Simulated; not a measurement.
# Lu/ZrS2/Pb: conductance against the thickness of the layer, part 2 of 3

Wanted: T(E), the conductance and its decay constant for Lu/ZrS2/Pb. The lower electrode is Lu hcp(0001), the upper one Pb fcc(111); the barrier is ZrS2 1T layers (two layers in the relaxed core). In the first transport cell, after relaxation, the nearest pair of electrode and barrier is Lu–S at 2.78 Å, at a slant, at the lower face and Pb–S at 3.60 Å, at a slant, too long for a bond, at the upper one. A gap without bonds adds to the barrier. All share a net of side 3.67 Å, which strains the lower electrode by +4.3 %, the upper one by +3.2 % and the barrier by +0.0 %, against typed lattice constants near PBE's. The first steps treat the bulk electrodes alone.

PBE+D3(BJ) DFT, plane waves, PAW files (the session's first sound run).

So far, transmission at the Fermi level (a spin, zone mean): step 5 (the open system: T(E)) 0.0671. Also channels of the lower lead: step 5 1.46.

**6. Conductance, atomic planes in the barrier 3, gap between the electrodes 7.84 Å**

System of this step: Lu/ZrS2/Pb. The cell holds 22 atoms: 11 Lu, 2 S, 1 Zr and 8 Pb. Cell: a = 3.670 Å, b = 3.670 Å, c = 67.564 Å, α = 90.0°, β = 90.0°, γ = 120.0°. Regions: left electrode, 11 atoms (11 Lu); barrier, 3 atoms (2 S and 1 Zr); right electrode, 8 atoms (8 Pb). Vacuum lies along c.

The conductance needs T(E) within ten thermal energies of the Fermi level, on steps under 1.5 kT, and a finer mesh (30×30), since the current can rest on few wavevectors.

input.yaml

```yaml
crystal:
  lattice:
    - [3.67, 0.0, 0.0]
    - [-1.835, 3.1783132319, 0.0]
    - [0.0, 0.0, 67.5640483079]
  atoms:
    - { symbol: Lu, position: [0.33333333, 0.66666667, 0.1036053963] }
    - { symbol: Lu, position: [0.0, 0.0, 0.1425673858] }
    - { symbol: Lu, position: [0.33333333, 0.66666667, 0.1815293752] }
    - { symbol: Lu, position: [0.0, 0.0, 0.2204913647] }
    - { symbol: Lu, position: [0.33333333, 0.66666667, 0.2594533542] }
    - { symbol: Lu, position: [0.0, 0.0, 0.2984153437] }
    - { symbol: Lu, position: [0.33333333, 0.66666667, 0.3373773331] }
    - { symbol: Lu, position: [0.0, 0.0, 0.3763393226] }
    - { symbol: Lu, position: [0.33333333, 0.66666667, 0.4153013121] }
    - { symbol: Lu, position: [0.0, 0.0, 0.4542633016] }
    - { symbol: Lu, position: [0.33333333, 0.66666667, 0.4935304716] }
    - { symbol: S, position: [0.66666667, 0.33333333, 0.5200924087] }
    - { symbol: Zr, position: [0.33333333, 0.66666667, 0.5444990728] }
    - { symbol: S, position: [0.0, 0.0, 0.5665902269] }
    - { symbol: Pb, position: [0.33333333, 0.66666667, 0.6095937886] }
    - { symbol: Pb, position: [0.66666667, 0.33333333, 0.6520709431] }
    - { symbol: Pb, position: [0.0, 0.0, 0.6927915532] }
    - { symbol: Pb, position: [0.33333333, 0.66666667, 0.7335121633] }
    - { symbol: Pb, position: [0.66666667, 0.33333333, 0.7742327734] }
    - { symbol: Pb, position: [0.0, 0.0, 0.8149533835] }
    - { symbol: Pb, position: [0.33333333, 0.66666667, 0.8556739936] }
    - { symbol: Pb, position: [0.66666667, 0.33333333, 0.8963946037] }
kpoints:
  mp_grid: { grid: [8, 8, 1] }
scf:
  occupations: { method: fermi_dirac, width: 0.1 }
  max_iter: 150
hamiltonian:
  xc: pbe
output:
  transmission:
    kmesh: [30, 30]
    e_range: [-0.26, 0.27]
    de: 0.0375
    leads: [[4, 6], [18, 19]]
```

Launch:

```sh
$ dft run input.yaml --threads 4 --pin off --max-ram 10240MiB --backend cpu --events-out ev --progress --plain --runs-dir out
```

It took 9 min on 4 threads of Arm Neoverse V1, shared host; peak memory 4.3 GiB.

Numbers from this step:

```yaml
free_energy: -263300.2607 eV
fermi_energy: 9.063 eV
transmission_at_the_fermi_level_a_spin_zone_mean: 0.3350
channels_of_the_lower_lead: 1.493
channels_of_the_upper_lead: 1.401
potential_step_in_the_lower_lead: 95.1 meV
ballistic_conductance_of_the_lower_lead: 9.80e14 S/m²
potential_step_in_the_upper_lead: 27.4 meV
ballistic_conductance_of_the_upper_lead: 9.29e14 S/m²
junction_conductance: 2.22e14 S/m²
error_estimates_by_source_in_the_log_s_order: 0.7, 0.1, 5.4, 27.2, 0.4 %
resistance_area_product_beyond_the_leads: 0.003449 Ω um²
```

One spin. Table of transmission, zone mean by energy, zero at the Fermi level:

| energy (eV) | transmission, zone mean |
| --- | --- |
| -0.260 | 0.206 |
| -0.223 | 0.235 |
| -0.185 | 0.263 |
| -0.147 | 0.278 |
| -0.110 | 0.292 |
| -0.072 | 0.320 |
| -0.035 | 0.329 |
| 0.003 | 0.335 |
| 0.040 | 0.344 |
| 0.077 | 0.356 |
| 0.115 | 0.352 |
| 0.152 | 0.347 |
| 0.190 | 0.270 |
| 0.228 | 0.189 |
| 0.265 | 0.143 |

One spin. The open channels, zone mean by energy, zero at the Fermi level:

```csv
energy (eV),lower lead,upper lead
-0.260,1.31,1.38
-0.223,1.33,1.39
-0.185,1.39,1.39
-0.147,1.39,1.39
-0.110,1.41,1.39
-0.072,1.46,1.39
-0.035,1.48,1.40
0.003,1.49,1.40
0.040,1.49,1.41
0.077,1.51,1.43
0.115,1.54,1.41
0.152,1.53,1.39
0.190,1.13,1.40
0.228,0.713,1.40
0.265,0.593,1.43
```

Transmission over k1 and k2. At 0.0025 eV from the Fermi level.

Values, 12 rows by 16 columns, each cell a mean:
```
0.164 0.304 0.501 0.619 0.196 0.393 0.701 0.370 0.209 0.101 0.395 0.354 0.119 0.156 0.508 0.128
0.515 0.495 0.538 0.679 0.838 0.777 0.902 0.591 0.488 0.482 0.596 0.323 0.059 0.010 0.124 0.388
0.101 0.639 0.768 0.491 0.320 0.335 0.317 0.251 0.388 0.712 0.784 0.122 0.086 0.057 0.048 0.131
0.214 0.322 0.783 0.595 0.016 0.000 0.000 0.000 0.022 0.261 0.803 0.475 0.196 0.286 0.513 0.437
0.447 0.764 0.874 0.580 0.002 0.000 0.000 0.000 0.000 0.000 0.114 0.673 0.867 0.711 0.366 0.091
0.116 0.375 0.555 0.437 0.061 0.000 0.000 0.000 0.000 0.000 0.000 0.055 0.402 0.551 0.391 0.144
0.064 0.216 0.474 0.636 0.454 0.056 0.000 0.000 0.000 0.000 0.000 0.000 0.166 0.625 0.611 0.369
0.441 0.464 0.582 0.708 0.794 0.673 0.136 0.000 0.000 0.000 0.000 0.000 0.167 0.864 0.822 0.605
0.069 0.233 0.191 0.084 0.068 0.524 0.865 0.263 0.056 0.007 0.000 0.016 0.225 0.786 0.688 0.062
0.181 0.093 0.008 0.040 0.103 0.385 0.806 0.590 0.469 0.551 0.697 0.670 0.540 0.565 0.732 0.590
0.373 0.478 0.149 0.035 0.175 0.613 0.322 0.345 0.444 0.674 0.836 0.553 0.766 0.649 0.422 0.358
0.016 0.214 0.444 0.128 0.099 0.439 0.213 0.069 0.138 0.324 0.589 0.115 0.128 0.535 0.371 0.157
```
Columns: k1 (b1) from -0.5 to 0.467; rows upwards: k2 (b2) from -0.5 to 0.467.

G = 2.2e14 S/m² (1/G = 0.00450 Ω µm²). The largest error estimate is 27 %, from the leads' potential steps. In the worse lead the potential repeats within 95 meV, which the program flags as too much for a lead, so G carries that doubt. By hand, Landauer's formula with T at one energy: G = (e²/h) ΣT / A = 3.874e-5 S × 0.670 / 11.66 Å² = 2.2e14 S/m², with T summed over both spins. The printed value averages T over the Fermi window and is 1.00 times this.

**7. Conductance on a fine mesh, 25 atoms**

System of this step: Lu/ZrS2/Pb. The cell holds 25 atoms: 11 Lu, 4 S, 2 Zr and 8 Pb. Cell: a = 3.670 Å, b = 3.670 Å, c = 73.185 Å, α = 90.0°, β = 90.0°, γ = 120.0°. Regions: left electrode, 11 atoms (11 Lu); barrier, 6 atoms (4 S and 2 Zr); right electrode, 8 atoms (8 Pb). Vacuum lies along c.

Barrier layers are added or taken out in the middle, and the relaxed faces stay.

input.yaml

```yaml
crystal:
  lattice:
    - [3.67, 0.0, 0.0]
    - [-1.835, 3.1783132319, 0.0]
    - [0.0, 0.0, 73.1853748336]
  atoms:
    - { symbol: Lu, position: [0.33333333, 0.66666667, 0.0956475254] }
    - { symbol: Lu, position: [0.0, 0.0, 0.1316168669] }
    - { symbol: Lu, position: [0.33333333, 0.66666667, 0.1675862084] }
    - { symbol: Lu, position: [0.0, 0.0, 0.2035555499] }
    - { symbol: Lu, position: [0.33333333, 0.66666667, 0.2395248914] }
    - { symbol: Lu, position: [0.0, 0.0, 0.2754942328] }
    - { symbol: Lu, position: [0.33333333, 0.66666667, 0.3114635743] }
    - { symbol: Lu, position: [0.0, 0.0, 0.3474329158] }
[... 13 atom lines left out ...]
    - { symbol: Pb, position: [0.66666667, 0.33333333, 0.7915738241] }
    - { symbol: Pb, position: [0.0, 0.0, 0.8291667076] }
    - { symbol: Pb, position: [0.33333333, 0.66666667, 0.8667595911] }
    - { symbol: Pb, position: [0.66666667, 0.33333333, 0.9043524746] }
kpoints:
  mp_grid: { grid: [8, 8, 1] }
scf:
  occupations: { method: fermi_dirac, width: 0.1 }
  max_iter: 150
hamiltonian:
  xc: pbe
output:
  transmission:
    kmesh: [30, 30]
    e_range: [-0.26, 0.27]
    de: 0.0375
    leads: [[4, 6], [21, 22]]
```

Run time: 11 min. Hardware: 4 threads; peak memory 4.8 GiB.

This step gave:

| Property | Result |
| --- | --- |
| free energy | -269292.8411 eV |
| Fermi energy | 9.033 eV |
| transmission at the Fermi level (a spin, zone mean) | 0.07468 |
| channels of the lower lead | 1.48 |
| potential step in the lower lead | 5.7 meV |
| potential step in the upper lead | 32.4 meV |
| junction conductance | 4.90e13 S/m² |
| error estimates by source, in the log's order | 1.3, 0, 13.1, 30.4, 2.1 % |
| resistance-area product beyond the leads | 0.01937 Ω um² |

One spin. Transmission, zone mean against energy, zero at the Fermi level:

```
energy (eV)  transmission, zone mean
     -0.260                   0.0170
     -0.223                   0.0199
     -0.185                   0.0236
     -0.147                   0.0290
     -0.110                   0.0388
     -0.072                   0.0537
     -0.035                   0.0672
      0.003                   0.0747
      0.040                   0.0856
      0.077                   0.0896
      0.115                   0.0886
      0.152                   0.0896
      0.190                   0.0652
      0.228                   0.0181
      0.265                   0.0126
```

One spin. Table of open channels, zone mean by energy, zero at the Fermi level:

```
energy (eV)  lower lead  upper lead
     -0.260        1.31        1.37
     -0.223        1.33        1.39
     -0.185        1.39        1.39
     -0.147        1.39        1.39
     -0.110        1.41        1.39
     -0.072        1.46        1.39
     -0.035        1.48        1.40
      0.003        1.48        1.40
      0.040        1.49        1.41
      0.077        1.51        1.43
      0.115        1.54        1.41
      0.152        1.53        1.39
      0.190        1.14        1.40
      0.228       0.713        1.40
      0.265       0.593        1.41
```

Transmission over k1 and k2. At 0.0025 eV from the Fermi level; zeros and values more than six decades under the largest are shown at that floor.

log10 of the mean of each cell; the least values stand at a floor. Values, 12 rows by 16 columns:
```
-0.6 -0.3 -0.7 -1.4 -2.5 -2.1 -1.0 -0.4 -0.5 -0.8 -1.4 -1.9 -3.8 -2.8 -1.5 -1.9
-1.1 -0.5 -0.5 -0.8 -1.3 -2.1 -1.2 -0.7 -0.4 -0.7 -1.3 -2.2 -3.9 -4.8 -2.8 -1.7
-3.1 -1.5 -1.0 -1.1 -1.5 -2.2 -2.0 -1.5 -1.1 -1.0 -1.5 -3.0 -4.0 -4.1 -4.0 -3.8
-2.6 -2.6 -1.9 -1.7 -2.9 -6.1 -6.1 -6.1 -2.7 -1.7 -1.9 -2.5 -2.8 -2.4 -1.6 -1.7
-0.9 -1.0 -1.1 -1.6 -4.5 -6.1 -6.1 -6.1 -6.1 -6.1 -3.6 -1.6 -1.1 -1.0 -0.9 -1.3
-0.8 -0.3 -0.5 -1.1 -2.2 -6.1 -6.1 -6.1 -6.1 -6.1 -6.1 -2.3 -1.2 -0.7 -0.3 -0.7
-1.0 -0.4 -0.6 -0.9 -1.3 -2.5 -6.1 -6.1 -6.1 -6.1 -6.1 -6.1 -1.8 -1.0 -0.6 -0.4
-1.4 -1.3 -1.3 -1.4 -1.6 -2.2 -3.5 -6.1 -6.1 -6.1 -6.1 -6.1 -2.7 -1.7 -1.4 -1.4
-3.6 -2.8 -2.9 -3.7 -3.5 -2.2 -1.3 -1.5 -2.2 -3.5 -6.1 -2.9 -1.7 -1.3 -1.7 -3.4
-2.7 -3.9 -5.6 -4.7 -3.6 -2.0 -1.1 -0.8 -0.9 -1.2 -2.0 -1.6 -1.1 -0.8 -0.8 -1.4
-1.0 -1.6 -2.6 -4.5 -3.0 -1.4 -1.1 -0.3 -0.3 -0.8 -1.5 -2.3 -1.2 -0.7 -0.3 -0.5
-1.4 -0.9 -1.5 -3.1 -3.5 -1.7 -1.2 -0.8 -0.7 -0.6 -1.3 -2.9 -2.7 -1.4 -0.6 -0.6
```
Columns: k1 (b1) from -0.5 to 0.467; rows upwards: k2 (b2) from -0.5 to 0.467.

G = 4.9e13 S/m² (1/G = 0.0204 Ω µm²), 0.22 times the step before of this kind. The largest error estimate is 30 %, from the leads' potential steps. In the worse lead the potential repeats within 32 meV, which the program flags as too much for a lead, so G carries that doubt.

**8. Conductance on a fine mesh, atomic planes in the barrier 9, gap between the electrodes 19.08 Å**

System of this step: Lu/ZrS2/Pb. The cell holds 28 atoms: 11 Lu, 6 S, 3 Zr and 8 Pb. Its edges and angles: a = 3.670 Å, b = 3.670 Å, c = 78.807 Å, α = 90.0°, β = 90.0°, γ = 120.0°. Regions: left electrode, 11 atoms (11 Lu); barrier, 9 atoms (6 S and 3 Zr); right electrode, 8 atoms (8 Pb). Vacuum lies along c.

input.yaml

```yaml
crystal:
  lattice:
    - [3.67, 0.0, 0.0]
    - [-1.835, 3.1783132319, 0.0]
    - [0.0, 0.0, 78.8067013594]
  atoms:
    - { symbol: Lu, position: [0.33333333, 0.66666667, 0.0888249334] }
    - { symbol: Lu, position: [0.0, 0.0, 0.1222285614] }
    - { symbol: Lu, position: [0.33333333, 0.66666667, 0.1556321895] }
    - { symbol: Lu, position: [0.0, 0.0, 0.1890358175] }
    - { symbol: Lu, position: [0.33333333, 0.66666667, 0.2224394456] }
    - { symbol: Lu, position: [0.0, 0.0, 0.2558430736] }
    - { symbol: Lu, position: [0.33333333, 0.66666667, 0.2892467016] }
    - { symbol: Lu, position: [0.0, 0.0, 0.3226503297] }
[... 16 atom lines left out ...]
    - { symbol: Pb, position: [0.66666667, 0.33333333, 0.806440981] }
    - { symbol: Pb, position: [0.0, 0.0, 0.8413523429] }
    - { symbol: Pb, position: [0.33333333, 0.66666667, 0.8762637047] }
    - { symbol: Pb, position: [0.66666667, 0.33333333, 0.9111750666] }
kpoints:
  mp_grid: { grid: [8, 8, 1] }
scf:
  occupations: { method: fermi_dirac, width: 0.1 }
  max_iter: 150
hamiltonian:
  xc: pbe
output:
  transmission:
    kmesh: [30, 30]
    e_range: [-0.26, 0.27]
    de: 0.0375
    leads: [[4, 6], [24, 25]]
```

It took 14 min on 4 threads; peak memory 5.4 GiB.

G = 4.4e12 S/m² (1/G = 0.227 Ω µm²), 0.090 times the step before of this kind. The largest error estimate is 185 %, from the leads' potential steps. In the worse lead the potential repeats within 95 meV, which the program flags as too much for a lead, so G carries that doubt.

**9. Side by side**

Times are for 4 threads of Arm Neoverse V1, shared host. The series side by side:

| no. | gap between the electrodes (Å) | junction conductance (S/m²) | resistance-area product beyond the leads (Ω um²) | time | memory (GiB) |
| --- | --- | --- | --- | --- | --- |
| 1 | 7.84 | 2.22e14 | 0.003449 | 9 min | 4.3 |
| 2 | 13.46 | 4.90e13 | 0.01937 | 11 min | 4.8 |
| 3 | 19.08 | 4.40e12 | 0.2263 | 14 min | 5.4 |

The runs together. The transmission, zone mean by energy, zero at the Fermi level:

```
energy (eV)   7.84   13.46    19.08
     -0.260  0.206  0.0170   7.1e-4
     -0.223  0.235  0.0199   8.2e-4
     -0.185  0.263  0.0236  0.00102
     -0.147  0.278  0.0290  0.00138
     -0.110  0.292  0.0388  0.00223
     -0.072  0.320  0.0537  0.00429
     -0.035  0.329  0.0672  0.00597
      0.003  0.335  0.0747  0.00631
      0.040  0.344  0.0856  0.00896
      0.077  0.356  0.0896  0.00818
      0.115  0.352  0.0886  0.00763
      0.152  0.347  0.0896  0.00814
      0.190  0.270  0.0652   0.0114
      0.228  0.189  0.0181   6.5e-4
      0.265  0.143  0.0126   4.0e-4
```

**10. Fit against thickness**

This step: Fit of the logarithm of the conductance against the barrier's thickness, from PBE DFT, plane waves, PAW files.

No new run: the logarithm is fitted against the thickness.

Numbers from this step:

* decay constant of the conductance: 0.35 Å⁻¹
* r.m.s. misfit of ln G: 0.21

From the end points alone, β = ln(2.22e+14 / 4.4e+12) / 11.24 Å = 3.92 / 11.24 Å = 0.35 Å⁻¹. One end point carries an error estimate of 185 %; a factor of 2.8 on it would move β by 0.09 Å⁻¹.

**11. The same cell, other settings, 25 atoms**

This step: PBE DFT, plane waves, PAW files; ballistic transmission by layer matching between semi-infinite leads; changed: output.transmission.leads = null, output.transmission.e_range = [-1, 1], output.transmission.de = 0.05.

System of this step: Lu/ZrS2/Pb. The cell holds 25 atoms: 11 Lu, 4 S, 2 Zr and 8 Pb. Its edges and angles: a = 3.670 Å, b = 3.670 Å, c = 73.185 Å, α = 90.0°, β = 90.0°, γ = 120.0°. Regions: left electrode, 11 atoms (11 Lu); barrier, 6 atoms (4 S and 2 Zr); right electrode, 8 atoms (8 Pb). Vacuum lies along c.

This run repeats an earlier one, its twin (the spectrum run, 6 atomic planes between the electrodes), with three settings changed (output.transmission.e_range, output.transmission.de, output.transmission.leads; files written aside). It is meant to test what the energy window and step decide and whether the program finds a usable lead, or takes the one named. Where the input is shown as a difference, that is against the step before, not the twin.

input.yaml

```yaml
crystal:
  lattice:
    - [3.67, 0.0, 0.0]
    - [-1.835, 3.1783132319, 0.0]
    - [0.0, 0.0, 73.1853748336]
  atoms:
    - { symbol: Lu, position: [0.33333333, 0.66666667, 0.0956475254] }
    - { symbol: Lu, position: [0.0, 0.0, 0.1316168669] }
    - { symbol: Lu, position: [0.33333333, 0.66666667, 0.1675862084] }
    - { symbol: Lu, position: [0.0, 0.0, 0.2035555499] }
    - { symbol: Lu, position: [0.33333333, 0.66666667, 0.2395248914] }
    - { symbol: Lu, position: [0.0, 0.0, 0.2754942328] }
    - { symbol: Lu, position: [0.33333333, 0.66666667, 0.3114635743] }
    - { symbol: Lu, position: [0.0, 0.0, 0.3474329158] }
[... 13 atom lines left out ...]
    - { symbol: Pb, position: [0.66666667, 0.33333333, 0.7915738241] }
    - { symbol: Pb, position: [0.0, 0.0, 0.8291667076] }
    - { symbol: Pb, position: [0.33333333, 0.66666667, 0.8667595911] }
    - { symbol: Pb, position: [0.66666667, 0.33333333, 0.9043524746] }
kpoints:
  mp_grid: { grid: [8, 8, 1] }
scf:
  occupations: { method: fermi_dirac, width: 0.1 }
  max_iter: 150
hamiltonian:
  xc: pbe
output:
  transmission: { kmesh: [12, 12], e_range: [-1, 1], de: 0.05 }
  dos: { projected: true, e_range: [-6, 5], de: 0.05 }
  write_potential: true
  write_density: true
  volumetric_format: npy
```

The job ended after 7.4 min (4 threads; peak memory 5.4 GiB).

This number moved little. The transmission at the Fermi level, both spins, is 0.134 against 0.134 in the twin: no change within 1 %.

Side by side:

```csv
quantity,this run,sound run,difference
"transmission at the Fermi level (a spin, zone mean)",0.067104,0.067102,1.8e-6
```

(Continued in part 3 of 3.)

[Logs are printed without paths, hosts, clocks, repeated set-up lines and the standing remarks that a program may print on its own settings, such as how far it seeks lower states.]

[Hosts, paths, dates, database ids (printed as entryN), source tags and the programs' standing remarks are cut or masked in the printed files.]
